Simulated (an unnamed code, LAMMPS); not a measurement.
# Amorphous carbon (150 atoms): cost and accuracy of settings, part 2 of 2

Aim: see how far forces, energy and pressure of amorphous carbon (150 atoms) move when the settings change, and what each change costs. A setting counts as converged where the r.m.s. difference of forces stays under 1 % of the r.m.s. force.

unnamed code; Kohn-Sham DFT, PBE, PAW (set soft_2), plane waves.

The cell: 150 C. The quench rate of 100 K/ps far exceeds what a furnace or splat quench reaches. The starting topology of bonds comes from the classical model. Only the Γ point is sampled in the main run, in a cell whose shortest periodic width is 12 Å.

So far. Step 11 (Cutoff 200 eV): Forces differ from the reference by 317 meV/Å r.m.s., 21 % of their size, far over a tolerance of 1 %; the energy by +1602 meV/atom and the pressure by +14 GPa. The setting is coarser than the default on purpose. Step 12 (Another setting: basis.ecutrho_ratio = 6): Forces differ from the reference by 0.001 meV/Å r.m.s., 1.0e-4 % of their size.

In doubt: the hybrid run may have settled on a false gap or state (step 9), so the values of those runs are not to be relied on; a hybrid run on one k-point (step 9), which bears on gaps, levels and energies.

## 14. What the reference run shows

The comparisons rest on this run, so its electronic structure is set out here.

Neighbours are counted within 1.85 Å (C-C).

Length of the force by element and coordination:

| element | coordination | atoms | mean length of the force (eV/Å) | spread | least | most |
| --- | --- | --- | --- | --- | --- | --- |
| C | all | 150 | 2.29 | 1.19 | 0.334 | 6.05 |
| C | 2 | 16 | 2.38 | 1.46 | 0.512 | 5.35 |
| C | 3 | 134 | 2.28 | 1.15 | 0.334 | 6.05 |

The mean of these charges, 0.038 e, is only the charge that the projection spills.

Löwdin charges by element and coordination (they lack the spilled electrons, 0.038 e an atom on average):

| element | coordination | atoms | mean charge (e) | spread | least | most |
| --- | --- | --- | --- | --- | --- | --- |
| C | all | 150 | 0.0383 | 0.0214 | -0.0277 | 0.103 |
| C | 2 | 16 | 0.037 | 0.0327 | -0.0277 | 0.103 |
| C | 3 | 134 | 0.0385 | 0.0196 | -0.0251 | 0.0839 |

States in the cell by windows of 1 eV, zero at the Fermi level; the larger projections on atomic orbitals stand beside the total:

| from (eV) | to (eV) | total | C p | C s |
| --- | --- | --- | --- | --- |
| -14 | -13 | 25.2 | 11.9 | 13.1 |
| -13 | -12 | 25.1 | 13.7 | 11.1 |
| -12 | -11 | 24.4 | 15.3 | 8.8 |
| -11 | -10 | 27.9 | 19.5 | 8.1 |
| -10 | -9 | 29.2 | 22.7 | 6.2 |
| -9 | -8 | 34.9 | 30.4 | 4.1 |
| -8 | -7 | 51.8 | 47.7 | 3.5 |
| -7 | -6 | 50.1 | 47.2 | 2.5 |
| -6 | -5 | 41.9 | 39.9 | 1.7 |
| -5 | -4 | 28.9 | 27.5 | 1.1 |
| -4 | -3 | 32.7 | 31.1 | 1.4 |
| -3 | -2 | 36.8 | 35.1 | 1.5 |
| -2 | -1 | 39.0 | 36.9 | 1.8 |
| -1 | 0 | 36.0 | 33.7 | 2.0 |
| 0 | 1 | 36.7 | 34.4 | 1.9 |
| 1 | 2 | 28.5 | 26.3 | 1.6 |
| 2 | 3 | 31.9 | 29.0 | 2.0 |
| 3 | 4 | 33.0 | 29.4 | 2.2 |
| 4 | 5 | 27.1 | 21.8 | 2.1 |

The curve was stored every 0.10 eV, coarse against its broadening of 0.08 eV, so these counts are rough.

Between -19 and -14 eV lie 115 more states.

The levels nearest the highest filled one (over half full), pooled over k-points and spins:

| level less the highest filled one (eV) | occupation |
| --- | --- |
| -0.234 | 2 |
| -0.149 | 2 |
| -0.126 | 2 |
| -0.0532 | 2 |
| -0.0062 | 1.79 |
| 0 | 1.63 |
| 0.0258 | 0.571 |
| 0.0599 | 0.013 |
| 0.0679 | 0.003 |
| 0.133 | 0 |
| 0.186 | 0 |
| 0.228 | 0 |

Valence density in the ac plane at fractional y = 0.385, with atoms of C within 0.2 Å of it. It is the smooth field of the valence electrons, not physical close to the nuclei.

Ten even steps from '0' (0.0 e/Å³) to '9' (1.8 e/Å³), each cell a mean:
```
0111100122210001247997543210000000
2466421234320000125896444321000000
2699866775210000012332123542000000
1356679973100000000000125752100000
0011235653100000000000148952000000
0000001355310000000000258841000000
0000001368520000000000136874100000
0000000258520000000000014897310000
0000000135420000000000013797300000
0000000024421000000000002564100000
0000000025764321000000001343100000
0000000148997643211000000122221000
0000012589754322233321000011221000
1100026997311011246753100000111001
5310025774100000135775310000001235
9510012332100000012356642000001379
9631122321000000000136985200001258
8975567520000000000014775200000024
7999999731000000000001222111000012
7964458874210000000000011233211124
7521013798520000000000012488533578
5310002598410000000000013698645897
1100001243200001121100123432223442
0000000112100001345432222210001110
```
Columns run along a (12.0 Å), rows up along c (12.0 Å). Atoms in or near the plane, at fractional coordinates: C at (0.21, 0.85), C at (0.23, 0.42), C at (0.58, 0.95), C at (0.17, 0.22), C at (0.67, 0.29), C at (0.77, 0.67), C at (0.08, 0.89), C at (0.05, 0.23), C at (0.30, 0.51), C at (0.25, 0.13), C at (0.99, 0.33).

ELF in the ac plane at fractional y = 0.385, with atoms of C within 0.2 Å of it. It is the smooth field of the valence electrons, not physical close to the nuclei.

Ten even steps from '0' (0.00) to '9' (0.90), each cell a mean:
```
1234310146763125677338876531001100
4665753478875101256437767886200002
6621796698754100147863126777520002
6777994155211000035420147877520002
4777776786310000001001478974210000
1332235887653100000014665663100000
0000014678874100000013679987521000
0000025899974100000001368635752000
0000024677652000000000136767741000
0000001468752133310000036998410000
0000000267667777531000026776422210
0000012575149987754320014787766510
1200157799767766767774201467776300
5520267237742234679987520025653112
8730146557620013689867763101233346
3630013577630002466678876410146762
7852235554310000122476336520036764
9757766752000000001367556410001347
6228942663210000000134543334310014
9866668987763000000000112467642246
6752147723662000110000113664675797
6641026765531002443100246886676898
3220015775310025677621256765567775
0000001333320146789865556411135531
```
Columns run along a (12.0 Å), rows up along c (12.0 Å). Atoms in or near the plane, at fractional coordinates: C at (0.21, 0.85), C at (0.23, 0.42), C at (0.58, 0.95), C at (0.17, 0.22), C at (0.67, 0.29), C at (0.77, 0.67), C at (0.08, 0.89), C at (0.05, 0.23), C at (0.30, 0.51), C at (0.25, 0.13), C at (0.99, 0.33).

Löwdin charges run from -0.03 to +0.10 e, about a mean that is the spilled charge alone. Within 0.4 eV of the Fermi level the largest share is C p (94 % of the projected weight).

## 15. Local order

These statistics describe the geometry on which the runs were made.

Density 1.74 g/cm³, 11.48 Å³ an atom.

Pair distribution function in bins of 0.2 Å:

| r (Å) | total |
| --- | --- |
| 1.20 | 0.04 |
| 1.40 | 4.41 |
| 1.60 | 1.65 |
| 1.80 | 0.00 |
| 2.00 | 0.00 |
| 2.20 | 0.06 |
| 2.40 | 1.40 |
| 2.60 | 2.18 |
| 2.80 | 0.75 |
| 3.00 | 0.64 |
| 3.20 | 0.74 |
| 3.40 | 0.94 |
| 3.60 | 1.02 |
| 3.80 | 1.23 |
| 4.00 | 1.03 |
| 4.20 | 0.85 |
| 4.40 | 0.91 |
| 4.60 | 1.04 |
| 4.80 | 1.10 |
| 5.00 | 1.06 |
| 5.20 | 0.95 |
| 5.40 | 1.02 |
| 5.60 | 0.97 |
| 5.80 | 1.04 |

Bonds by pair of elements; cutoffs follow the first minimum of g(r), held within bounds set by covalent radii, and pairs that aren't listed don't count as bonded:

| pair A-B | cutoff (Å) | bonds | mean length (Å) | spread (Å) | shortest (Å) | B about A | A about B |
| --- | --- | --- | --- | --- | --- | --- | --- |
| C-C | 1.85 | 217 | 1.48 | 0.053 | 1.3 | 2.89 | 2.89 |

How many atoms have how many bonded neighbours:

| element | mean | 2 | 3 |
| --- | --- | --- | --- |
| C | 2.89 | 16 | 134 |

Bond angles, per cent of each kind in bins of 5°:

| angle (°) | C-C-C |
| --- | --- |
| 95–100 | 0.2 |
| 100–105 | 2.4 |
| 105–110 | 7.2 |
| 110–115 | 20.1 |
| 115–120 | 25.4 |
| 120–125 | 19.6 |
| 125–130 | 12.2 |
| 130–135 | 6.7 |
| 135–140 | 2.9 |
| 140–145 | 1.0 |
| 145–150 | 0.2 |
| 150–155 | 0.0 |
| 155–160 | 0.2 |
| 160–165 | 1.2 |
| 165–170 | 0.5 |
| 170–175 | 0.2 |

Bond angles (no mean is given where the spread exceeds 20°):

| angle | count | mean (°) | spread (°) |
| --- | --- | --- | --- |
| C-C-C | 418 | 121 | 10.3 |

Bond length by coordination (bonds to H left out):

| element | coordination | atoms | mean bond length (Å) |
| --- | --- | --- | --- |
| C | 2 | 16 | 1.41 |
| C | 3 | 134 | 1.48 |

Rings of the network by King's shortest-path rule, up to 12 atoms, one path for each pair of neighbours; H, halogens, alkali and alkaline-earth atoms are left out, and the last column divides by all other atoms, bonded or not:

| ring size (atoms) | rings | per network atom |
| --- | --- | --- |
| 5 | 3 | 0.02 |
| 6 | 13 | 0.087 |
| 7 | 11 | 0.073 |
| 8 | 9 | 0.06 |
| 9 | 15 | 0.1 |
| 10 | 18 | 0.12 |
| 11 | 17 | 0.113 |
| 12 | 5 | 0.033 |

By these cutoffs 89 % of C atoms have 3 bonded neighbours. The C-C-C angle averages 121° with a spread of 10°. Read as hybridisation, 0 % of the carbon is sp3 and 89 % sp2. Bonds at C atoms with 2 neighbours average 1.41 Å, against 1.48 Å at those with 3. Rings of 10 atoms are the most common (20 % of those counted); sizes run from 5 to 12, where the search stops.

Local excerpt of 8 atoms (numbers count through the whole input) about C39, which has 2 bonded neighbours where the commonest count for C is 3; x, y, z are measured from there.

| atom | x | y | z | distance (Å) | bonds | Löwdin charge (e) | Fx | Fy | Fz (eV/Å) |
| --- | --- | --- | --- | --- | --- | --- | --- | --- | --- |
| C39 | 0.00 | 0.00 | 0.00 | 0.00 | 2 | 0.07 | 0.32 | -0.49 | -0.98 |
| C33 | 1.10 | 0.34 | 0.82 | 1.41 | 3 | 0.03 | -1.73 | 0.50 | -1.98 |
| C55 | -0.90 | -0.23 | -1.13 | 1.46 | 3 | 0.04 | 4.63 | -0.30 | 2.53 |
| C97 | -0.12 | -0.55 | -2.34 | 2.40 | 3 | 0.06 | 0.58 | 0.44 | -2.40 |
| C114 | -2.28 | 0.05 | -0.87 | 2.44 | 3 | 0.03 | -1.16 | -0.39 | 0.54 |
| C72 | 1.59 | 1.83 | 0.77 | 2.55 | 3 | 0.03 | 2.12 | -2.47 | 4.03 |
| C21 | 1.32 | -0.77 | -2.20 | 2.68 | 3 | 0.06 | 3.05 | -1.22 | 2.10 |
| C31 | 1.82 | -0.47 | 1.92 | 2.68 | 3 | 0.02 | 0.44 | 1.36 | 0.47 |

The column of bonds counts only the pairs C-C within 1.85 Å; other neighbours, such as metal atoms beside each other in a compound, aren't counted, and periodic images can show an atom twice.

## 16. Results

* free energy per atom: -249.9377 eV/atom
* pressure: -13.28 GPa
* r.m.s. force component: 1.492 eV/Å
* wall time of the 10 DFT runs: 16 min

**Reading.** Tightening the reference moves its forces by 0.057 % with a cutoff of 500 eV, 7.0 % with the k-mesh 2×2×2 and 0.0015 % with the preset high at the same cutoff, so it isn't converged in k-sampling. Of the other numerical variants, basis.ecutrho_ratio = 6 (1.0e-4 %) stays within 1 % of the reference; cutoff 200 eV (21 %) lies over 1 %. The doubt told above concerns functional HSE06 (19 %). Among the changes of functional, dispersion, potentials or spin set against this reference that can be judged, functional r2SCAN (500 eV) moves the forces most, by 94 meV/Å r.m.s. (6.3 %). Left aside here: functional HSE06 (288 meV/Å).

3 levels are partly filled, by over 2 % (at Γ alone): no clear gap opens at this level. Levels of broken or missing bonds inside a gap of the host would look the same. With the cutoffs above, 89 % of C atoms have 3 bonded neighbours. Read as hybridisation, 0 % of the carbon is sp3 and 89 % sp2.

Caveats: The force components of 1.5 eV/Å r.m.s. reflect the temperature of the frame as well as the gap between the generating potential and DFT. The pressure of -13 GPa is that of one thermal frame, in which the classical model's bond lengths enter as well as the volume, without the kinetic term.

Wall times in the study that this comes from, which may hold more runs than are used here (C, 150 atoms), on shared hosts:

| program | run | level | k-mesh | cutoff | hardware | runs | wall time |
| --- | --- | --- | --- | --- | --- | --- | --- |
| unnamed code | SCF and DOS | PBE | 1×1×1 | 420 eV | 8 threads of Intel Xeon Platinum 8488C (Sapphire Rapids) | 3 | 17 to 18 s each |
| unnamed code | SCF and DOS | r2SCAN | 1×1×1 | 500 eV | 8 threads of Intel Xeon Platinum 8488C (Sapphire Rapids) | 2 | 34 s each |
| unnamed code | SCF and DOS | PBE | 2×2×2 | 420 eV | 8 threads of Intel Xeon Platinum 8488C (Sapphire Rapids) | 1 | 2.6 min |
| unnamed code | SCF and DOS | PBE | 1×1×1 | 1115.7 eV | 8 threads of Intel Xeon Platinum 8488C (Sapphire Rapids) | 1 | 48 s |
| unnamed code | SCF and DOS | HSE06 | 1×1×1 | 420 eV | 8 threads of Intel Xeon Platinum 8488C (Sapphire Rapids) | 1 | 9.7 min |
| unnamed code | SCF and DOS | PBE | 1×1×1 | 500 eV | 8 threads of Intel Xeon Platinum 8488C (Sapphire Rapids) | 1 | 19 s |
| unnamed code | SCF and DOS (altered settings) | PBE | 1×1×1 | 200 eV | 8 threads of Intel Xeon Platinum 8488C (Sapphire Rapids) | 1 | 7.7 s |

[Logs are printed without paths, hosts, clocks, repeated set-up lines and the standing remarks that a program may print on its own settings, such as how far it seeks lower states.]

[Hosts, paths, dates, database ids (printed as entryN), source tags and the programs' standing remarks are cut or masked in the printed files.]
